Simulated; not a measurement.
# CuCl (model cell, started as CsCl type): phonons and vibrational spectra, part 2 of 3

Task: relax CuCl (model cell, started as CsCl type), then find its harmonic phonons.

DFT PBEsol, scalar-relativistic, plane waves, PAW; PAW set soft_1.

So far: The structure; Relaxation. The relaxed cell has a = 3.115 Å (conventional setting).

The structure was built from a prototype and need not be the compound's stable phase.

## 3. Relaxing to small forces for the phonons

Phonons need a cell at rest on their own settings, so the relaxation is repeated with tight tolerances on forces and stress on the k mesh and occupations of the first response run.

The input, input.yaml:

```yaml
crystal:
  lattice:
    - [3.115290067, 0.0, 0.0]
    - [0.0, 3.115290067, 0.0]
    - [0.0, 0.0, 3.115290067]
  atoms:
    - { symbol: Cu, position: [0.0, 0.0, 0.0] }
    - { symbol: Cl, position: [0.5, 0.5, 0.5] }
kpoints:
  mp_grid: { grid: [16, 16, 16] }
hamiltonian:
  xc: pbesol
  pseudopotentials: { kind: paw, paw: { folder: soft_1 }, xc_functional: pbe }
scf:
  occupations: { method: methfessel_paxton, width: 0.2 }
output:
  forces: true
  stress: true
  eigenvalues: true
relax:
  adjacent_minimum: "off"
  f_tol: 0.001
  max_steps: 60
  cell: { stress_tol: 0.01 }
```

Launch:

```console
dft run input.yaml --threads 4 --pin off --max-ram 10240MiB --backend cpu --events-out ev --progress --plain --runs-dir out
```

Numbers of over 12 decimals in the logs are rounded to 6 here.

The program printed:

```text
[...]
Crystal: 2 atoms, lattice volume = 30.234 Å³
Basis set: ecut = 420 eV, 619 PW (Γ), exchange–correlation on 48×48×48 points (8 copies of the dense FFT grid, shifted against one another)
Bands: 17, of which v1, the nominal top of the filled ones, is band 13 counted from 1 (12 counted from 0)
Symmetry: 48 space group operations
[...]
k-points: 165 of 4096
[...]
k-point 164: bands = [... 9 lower, 9.6339, 10.3570, 10.3570, 10.3570, 13.2195, 13.2195, 13.2195, 16.2056]
--- Relaxed structure (3 steps of the walk, 3 accepted, 1 SCFs on fresh bases) ---
[...]
cell:  # Å, volume = 30.2117 Å³
    - [3.114525, 0, 0]
    - [0, 3.114525, 0]
    - [0, 0, 3.114525]
  atoms:
    - { symbol: Cu, position: [0, 0, 0] }
    - { symbol: Cl, position: [0.5, 0.5, 0.5] }
[key lines of the parts left out:]
SCF converged after 7 iterations
Free energy (F): -7649.478578 eV
Fermi energy:    10.454871 eV
P = ⅓ Tr σ = 0.0006 GPa (0.006 kbar)
```

The job ended after 5.8 s (4 threads of Arm Neoverse V1, shared host; peak memory 0.38 GiB; 21 s of CPU time).

Little changed from the start: no atom moved by 0.005 Å and no cell edge by 0.1 %.

Numbers from this step:

```yaml
pressure: 5.53e-4 GPa
volume_per_atom: 15.11 Å³
```

The forces vanish by symmetry and the pressure is 0.001 GPa, within the tolerances set. The cell now holds 15.11 Å³/atom.

## 4. Zone-centre response

The zone centre comes first: it holds the modes that light can see, as far as symmetry allows. No field response is asked, since the mesh shows no gap.

input.yaml, the sections that differ from step 3:

```yaml
crystal:
  lattice:
    - [3.1145249503, 0.0, 0.0]
    - [0.0, 3.1145249503, 0.0]
    - [0.0, 0.0, 3.1145249503]
  atoms:
    - { symbol: Cu, position: [0.0, 0.0, 0.0] }
    - { symbol: Cl, position: [0.5, 0.5, 0.5] }
output:
  eigenvalues: true
phonons:
  method: dfpt
# kpoints, hamiltonian, scf: as in step 3
# relax: removed
```

The program printed:

```text
[...]
Crystal: 2 atoms, lattice volume = 30.212 Å³
Basis set: ecut = 420 eV, 619 PW (Γ), exchange–correlation on 48×48×48 points (8 copies of the dense FFT grid, shifted against one another)
Bands: 17, of which v1, the nominal top of the filled ones, is band 13 counted from 1 (12 counted from 0)
Symmetry: 48 space group operations
k-points: 405 of 4096 (irreducible under 8 space group operations, time reversal used)
[...]
SCF iter   1: F=—  HF=-7650.209945 eV  |F-HF|=—  |Δ(HF+E_count)|=         —  Δρ=1.08e-1  dr2=2.93e0  ethr=3.10e-3  ⟨swp⟩=5.3  Hψ=32525  notcnv=0
[...]
SCF iter  11: F=-7649.478578 eV  HF=-7649.478578 eV  |F-HF|=9.09e-13  |Δ(HF+E_count)|=  3.64e-12  S|Δr|=    0.00e0  Δρ=3.23e-8  dr2=3.51e-13  ethr=1.00e-12  ⟨swp⟩=5.8  Hψ=29149  notcnv=0
SCF 1 converged in 11 iterations: F = -7649.478578 eV  dr2 = 3.51e-13
[...]
DFPT response loops at Γ: preconditioner auto → Kerker (q_TF=auto, 2.661 Å⁻¹) (partly filled bands, converged f_vac=0.000); β = 1.00, the filter's whole step (`scf.mixing.beta` (0.50) is not read by the response loops under this deck's `scf.mixing.preconditioner`; to damp them name `kerker` or `kerker_dos`, under which they read `scf.mixing.beta`, and type it under 1.00, their step now; both keys bind the ground state too); Broyden in place of MSR1
SCF converged after 11 iterations
[...]
Free energy (F): -7649.478578 eV
[...]
Internal energy: -7649.486757 eV  (E = F + TS)
E sigma→0 (E₀):  -7649.480623 eV
Entropy (-TS):   0.008179 eV (4.090 meV/atom)
Fermi energy:    10.454871 eV
Step filling:    the computed levels leave a gap of 0.0000 eV = 0.0 smearing widths at the electron count; against every level under it full and every level over it empty, smearing changes F+E_penalty+E_count by +3.723 meV and its σ→0 estimate by +1.678 meV
[...]
--- Band table (eV; the first three rows and the last of 405) ---
  k-point 0: bands = [... 9 lower, 8.3932, 9.3585, 9.3585, 9.3585, 10.4143, 18.0497, 18.0497, 24.4468]
  k-point 1: bands = [... 9 lower, 8.5301, 9.3606, 9.3983, 9.3983, 10.6961, 18.0673, 18.1635, 23.9283]
  k-point 2: bands = [... 9 lower, 8.7015, 9.3668, 9.5106, 9.5106, 11.2947, 18.1184, 18.4422, 22.9981]
  k-point 404: bands = [... 9 lower, 9.6339, 10.3570, 10.3570, 10.3570, 13.2195, 13.2195, 13.2195, 16.2056]
--- Phonons (Γ-DFPT): 2 representative perturbations + reference, on 405 of 4096 k-points (Σ response iterations 6) ---
  k mesh reduced under 8 symmetry operations, with k and −k counted as one. Each operation leaves every solved perturbation unchanged. A smaller set is not used because it would not reduce the number of displacements times k-points to solve
  ASR residual: 3.482e-5 → 0.000e0 eV/Å²; symmetrization residual: 8.603e-7 eV/Å²
  ASR residual per site (eV/Å²): 3.48e-5 2.00e-5
  Γ frequencies (cm⁻¹): -82.45 -82.45 -82.45 0.00 0.00 0.00
  non-analytic LO–TO correction: not included (Born effective charges unavailable; polar crystals: no LO–TO splitting at Γ)
```

Run time: 16 s. Hardware: 4 threads; peak memory 0.85 GiB; 59 s of CPU time.

In the SCF lines HF is the Harris–Foulkes energy and dr2 the Hartree energy of the density residual, in eV; the loop may stop once dr2 is under the threshold and the program's other checks hold. Hψ counts applications of the Hamiltonian.

Numbers from this step:

* sum-rule residual before enforcement: 3.48e-5 eV/Å²
* point group: m-3m
* highest optical mode at the zone centre (no LO-TO term): -82.45 cm⁻¹
* lowest optical zone-centre mode: -82.45 cm⁻¹

Patterns of degenerate modes are one choice out of their space. The modes at Γ (shares of kinetic energy by element, %) (negative means imaginary):

```
mode  frequency (cm⁻¹)  symmetry  Cu %  Cl %
   1             -82.5       T1u    36    64
   2             -82.5       T1u    36    64
   3             -82.5       T1u    36    64
   4               0.0  acoustic    64    36
   5               0.0  acoustic    64    36
   6               0.0  acoustic    64    36
```

Displacements in mode 2 (-82.5 cm⁻¹), the largest set to 1:
```
Cu1  0.00  0.00 -0.56
Cl2  0.00  0.00  1.00
```

Before it was imposed, the acoustic sum rule was missed by 3.5e-5 eV/Å². Small misses are needed for a sound result but don't prove that mesh and cutoff are converged. The lowest optical mode is imaginary, 82.5i cm⁻¹, so the energy falls along it.

## 5. Response at finite wavevector

Stability and thermal properties need the whole zone. Linear response on a 4×4×4 q mesh gives force constants as far as a supercell of that size would.

Edit input.yaml of step 4 so:

```diff
@@ -19 +19,8 @@
   method: dfpt
+  qmesh: [4, 4, 4]
+  temperatures: { t_max: 1000, t_step: 50 }
+  qpath:
+    path:
+      - [[0.0, 0.0, 0.0], [0.0, 0.5, 0.0], [0.5, 0.5, 0.0], [0.0, 0.0, 0.0], [0.5, 0.5, 0.5], [0.0, 0.5, 0.0]]
+      - [[0.5, 0.5, 0.5], [0.5, 0.5, 0.0]]
+    npoints: 10
```

The program printed:

```text
[...]
Crystal: 2 atoms, lattice volume = 30.212 Å³
Basis set: ecut = 420 eV, 619 PW (Γ), exchange–correlation on 48×48×48 points (8 copies of the dense FFT grid, shifted against one another)
Bands: 17, of which v1, the nominal top of the filled ones, is band 13 counted from 1 (12 counted from 0)
Symmetry: 48 space group operations
k-points: 165 of 4096
[...]
SCF iter   1: F=—  HF=-7650.209944 eV  |F-HF|=—  |Δ(HF+E_count)|=         —  Δρ=1.08e-1  dr2=2.93e0  ethr=3.10e-3  ⟨swp⟩=5.3  Hψ=13221  notcnv=0
[...]
SCF iter  11: F=-7649.478578 eV  HF=-7649.478578 eV  |F-HF|=2.73e-12  |Δ(HF+E_count)|=  4.55e-12  S|Δr|=    0.00e0  Δρ=3.27e-8  dr2=3.60e-13  ethr=1.00e-12  ⟨swp⟩=5.8  Hψ=11827  notcnv=0
SCF 1 converged in 11 iterations: F = -7649.478578 eV  dr2 = 3.60e-13
[...]
SCF iter   6: F=-7649.478578 eV  HF=-7649.478578 eV  |F-HF|=5.46e-12  |Δ(HF+E_count)|=  7.28e-12  S|Δr|=    0.00e0  Δρ=1.31e-7  dr2=3.48e-12  ethr=1.00e-12  ⟨swp⟩=1.1  Hψ=6289  notcnv=0
SCF 2 converged in 6 iterations: F = -7649.478578 eV  dr2 = 3.48e-12
phonons: the bands overlap, so this run is a metal and interpolates without the dipole-dipole term. If the crystal is really an insulator or semiconductor, its LO-TO splitting is missing
NSCF: frozen V_eff on 165 k-points
WARN: eigensolver did not converge (k=134): 1 band(s) unlocked after 20 sweeps at ethr=1.14e-12 eV (storage-precision floor; scheduled 1.00e-12 eV) (lowest unlocked band 16, counted from 0; max residual 1.90e-6 eV among the unlocked bands, 1.90e-6 eV over every band; other slots of this pass that fall short are told together in one closing line; warning suppressed until the next SCF loop or pass starts)
[...]
DFPT response loops at q = (0, 0, 0) (fractional): preconditioner auto → Kerker (q_TF=auto, 2.661 Å⁻¹) (partly filled bands, converged f_vac=0.000); β = 1.00, the filter's whole step (`scf.mixing.beta` (0.50) is not read by the response loops under this deck's `scf.mixing.preconditioner`; to damp them name `kerker` or `kerker_dos`, under which they read `scf.mixing.beta`, and type it under 1.00, their step now; both keys bind the ground state too); Broyden in place of MSR1
[...]
SCF converged after 11 iterations
[...]
Free energy (F): -7649.478578 eV
[...]
Internal energy: -7649.486757 eV  (E = F + TS)
E sigma→0 (E₀):  -7649.480623 eV
Entropy (-TS):   0.008179 eV (4.090 meV/atom)
Fermi energy:    10.454871 eV
[...]
--- Band table (eV; the first three rows and the last of 165) ---
  k-point 0: bands = [... 9 lower, 8.3932, 9.3585, 9.3585, 9.3585, 10.4143, 18.0497, 18.0497, 24.4468]
  k-point 1: bands = [... 9 lower, 8.5301, 9.3606, 9.3983, 9.3983, 10.6961, 18.0673, 18.1635, 23.9283]
  k-point 2: bands = [... 9 lower, 8.7015, 9.3668, 9.5106, 9.5106, 11.2947, 18.1184, 18.4422, 22.9981]
  k-point 164: bands = [... 9 lower, 9.6339, 10.3570, 10.3570, 10.3570, 13.2195, 13.2195, 13.2195, 16.2056]
--- Phonons (Γ-DFPT): 2 representative perturbations + reference (Σ response iterations 6) ---
  ASR residual: 2.308e-5 → 0.000e0 eV/Å²; symmetrization residual: 1.816e-7 eV/Å²
  ASR residual per site (eV/Å²): 2.31e-5 2.27e-5
  Γ frequencies (cm⁻¹): -82.45 -82.45 -82.45 0.00 0.00 0.00
--- Phonons (arbitrary-q DFPT): 10 irreducible q on the 4×4×4 mesh ---
  q = [0.0000, 0.0000, 0.0000] (star 1, of the zone-centre solve; hermiticity 6.38e-7, symmetrization 3.03e-12): -82.45 -82.45 -82.45 -0.00 0.00 0.00
  q = [0.0000, 0.0000, 0.2500] (star 6, 4 solved perturbations in 4032 linear systems a pass and spin channel, the states on 1296 of 4096 k-point pairs; hermiticity 1.27e-6, symmetrization 1.03e-12): -124.48 -124.48 -42.81 -42.81 67.37 201.95
[...]
q = [0.0000, 0.2500, -0.5000] (star 12, 6 solved perturbations on 1296 of 4096 k-point pairs; hermiticity 6.55e-7, symmetrization 9.24e-14): -188.49 -59.57 -51.47 13.70 148.20 257.17
[...]
sum rule: each row above includes the acoustic sum rule's correction from the zone centre's row sums; it moved no ω² by more than (0.42 cm⁻¹)²
  mesh force constants: q→R imaginary residual 6.42e-19; ASR residual 2.308e-5 → 0.000e0 eV/Å²; symmetrization residual 1.776e-15 eV/Å²
  interpolated dispersion: 62 rows × 6 modes
  density of states and harmonic sums: on the 20×20×20 q-mesh, interpolated from the force constants of a 4×4×4 supercell (no non-analytic term)
  largest difference from the sums on the solved wave vectors: F 2.14e-2 eV, S 3.36e-5 and C_V 1.21e-5 eV/K
  zero-point energy: 0.024384 eV/cell   skipped modes (ω ≤ 0): 1000, of them read as no rigid motion or as one in doubt: 997 (3.469e0 modes/cell left out, lowest -209.31 cm⁻¹)   left out of the sums: 5.78e-1 of the cell's modes: C_V's classical limit lies that fraction below 3 k_B per atom; for a crystal, a wire or a layer, F and S can be off by more, and a phonons.interpolated_qmesh denser along its periods is the remedy for the sampling
```

Run time: 7.9 min. Hardware: 4 threads; peak memory 2.8 GiB.

This step gave:

```
sum-rule residual before enforcement                    : 2.31e-5 eV/Å²
lowest frequency on the path                            : -209.3 cm⁻¹
highest frequency on the path or at a solved wavevector : 269.6 cm⁻¹
lowest mode on the q mesh (acoustic modes at Γ apart)   : -209.3 cm⁻¹
```

Frequencies (cm⁻¹) solved at each irreducible wavevector; negative means imaginary. Frequencies by wavevector, by row:

```
q in reciprocal lattice units  star  mode 1  mode 2  mode 3  mode 4  mode 5  mode 6
                        0 0 0     1   -82.5   -82.5   -82.5       0       0       0
                     0 0 0.25     6  -124.5  -124.5   -42.8   -42.8    67.4   201.9
                     0 0 -0.5     3  -167.8  -167.8   -43.8   -43.8    74.8   269.6
                  0 0.25 0.25    12  -156.7   -55.2     -52      45   172.3   187.7
                  0 0.25 -0.5    12  -188.5   -59.6   -51.5    13.7   148.2   257.2
                  0 -0.5 -0.5     3  -209.3   -69.9   -59.6   -59.6   240.7   240.7
               0.25 0.25 0.25     8   -51.2   -51.2     -25   140.7   140.7   172.1
               0.25 0.25 -0.5    12   -62.8   -46.3     -42    88.3   125.2   242.5
               0.25 -0.5 -0.5     6   -60.1   -56.9   -56.9   -10.4   220.4   220.4
               -0.5 -0.5 -0.5     1   -52.6   -52.6   -52.6   190.4   190.4   190.4
```

Interpolated from a 4×4×4 q mesh. Phonon branches along the path, in cm⁻¹:

| point | branch 1 | branch 2 | branch 3 | branch 4 | branch 5 | branch 6 |
| --- | --- | --- | --- | --- | --- | --- |
| Γ | -82 | -82 | -82 | 0 | 0 | 0 |
| halfway | -124 | -124 | -43 | -43 | 67 | 202 |
| X | -168 | -168 | -44 | -44 | 75 | 270 |
| halfway | -188 | -60 | -52 | 14 | 148 | 257 |
| M | -209 | -70 | -60 | -60 | 241 | 241 |
| halfway | -157 | -55 | -52 | 45 | 172 | 188 |
| Γ | -82 | -82 | -82 | 0 | 0 | 0 |
| halfway | -51 | -51 | -25 | 141 | 141 | 172 |
| R | -53 | -53 | -53 | 190 | 190 | 190 |
| halfway | -63 | -46 | -42 | 88 | 125 | 242 |
| X | -168 | -168 | -44 | -44 | 75 | 270 |
| jump to R | -53 | -53 | -53 | 190 | 190 | 190 |
| halfway | -60 | -57 | -57 | -10 | 220 | 220 |
| M | -209 | -70 | -60 | -60 | 241 | 241 |

The phonon branches as a text plot (rows in cm⁻¹):

```
    260 |      ******                                *****
    240 |     *      *****                         **         ***
    220 |    *       **   *                       *         **
    200 |   *              **              *******        **
    180 |           *        *          ******  ***       *
    160 |                     *          **       **
    140 |                     *        **          *       *
    120 |  *                   *     ***            *
    100 |          *           *                            *
     80 | *  *****                   **             **  **
     60 |   *     *             *   *                  *
     40 |* *       *       *****    ***               *
     20 |                        * **  *
      0 |                         *
    -20 |**               *     **      *                    *
    -40 | ************   *    ***    **  **        *******
    -60 |*        ************  ** **  *****************  *******
    -80 |**       *    *         ***                  *
   -100 |  *                    *                     *
   -120 |   *                  *
   -139 |    *                *                        *
   -159 |     ****           *                          **    *
   -179 |         **       **                                  *
   -199 |           *******                                     *
         Γ      X      M          Γ            R        X|R     M
```

[end of part 2 of 3]

[Logs are printed without paths, hosts, clocks, repeated set-up lines and the standing remarks that a program may print on its own settings, such as how far it seeks lower states.]

[Hosts, paths, dates, database ids (printed as entryN), source tags and the programs' standing remarks are cut or masked in the printed files.]
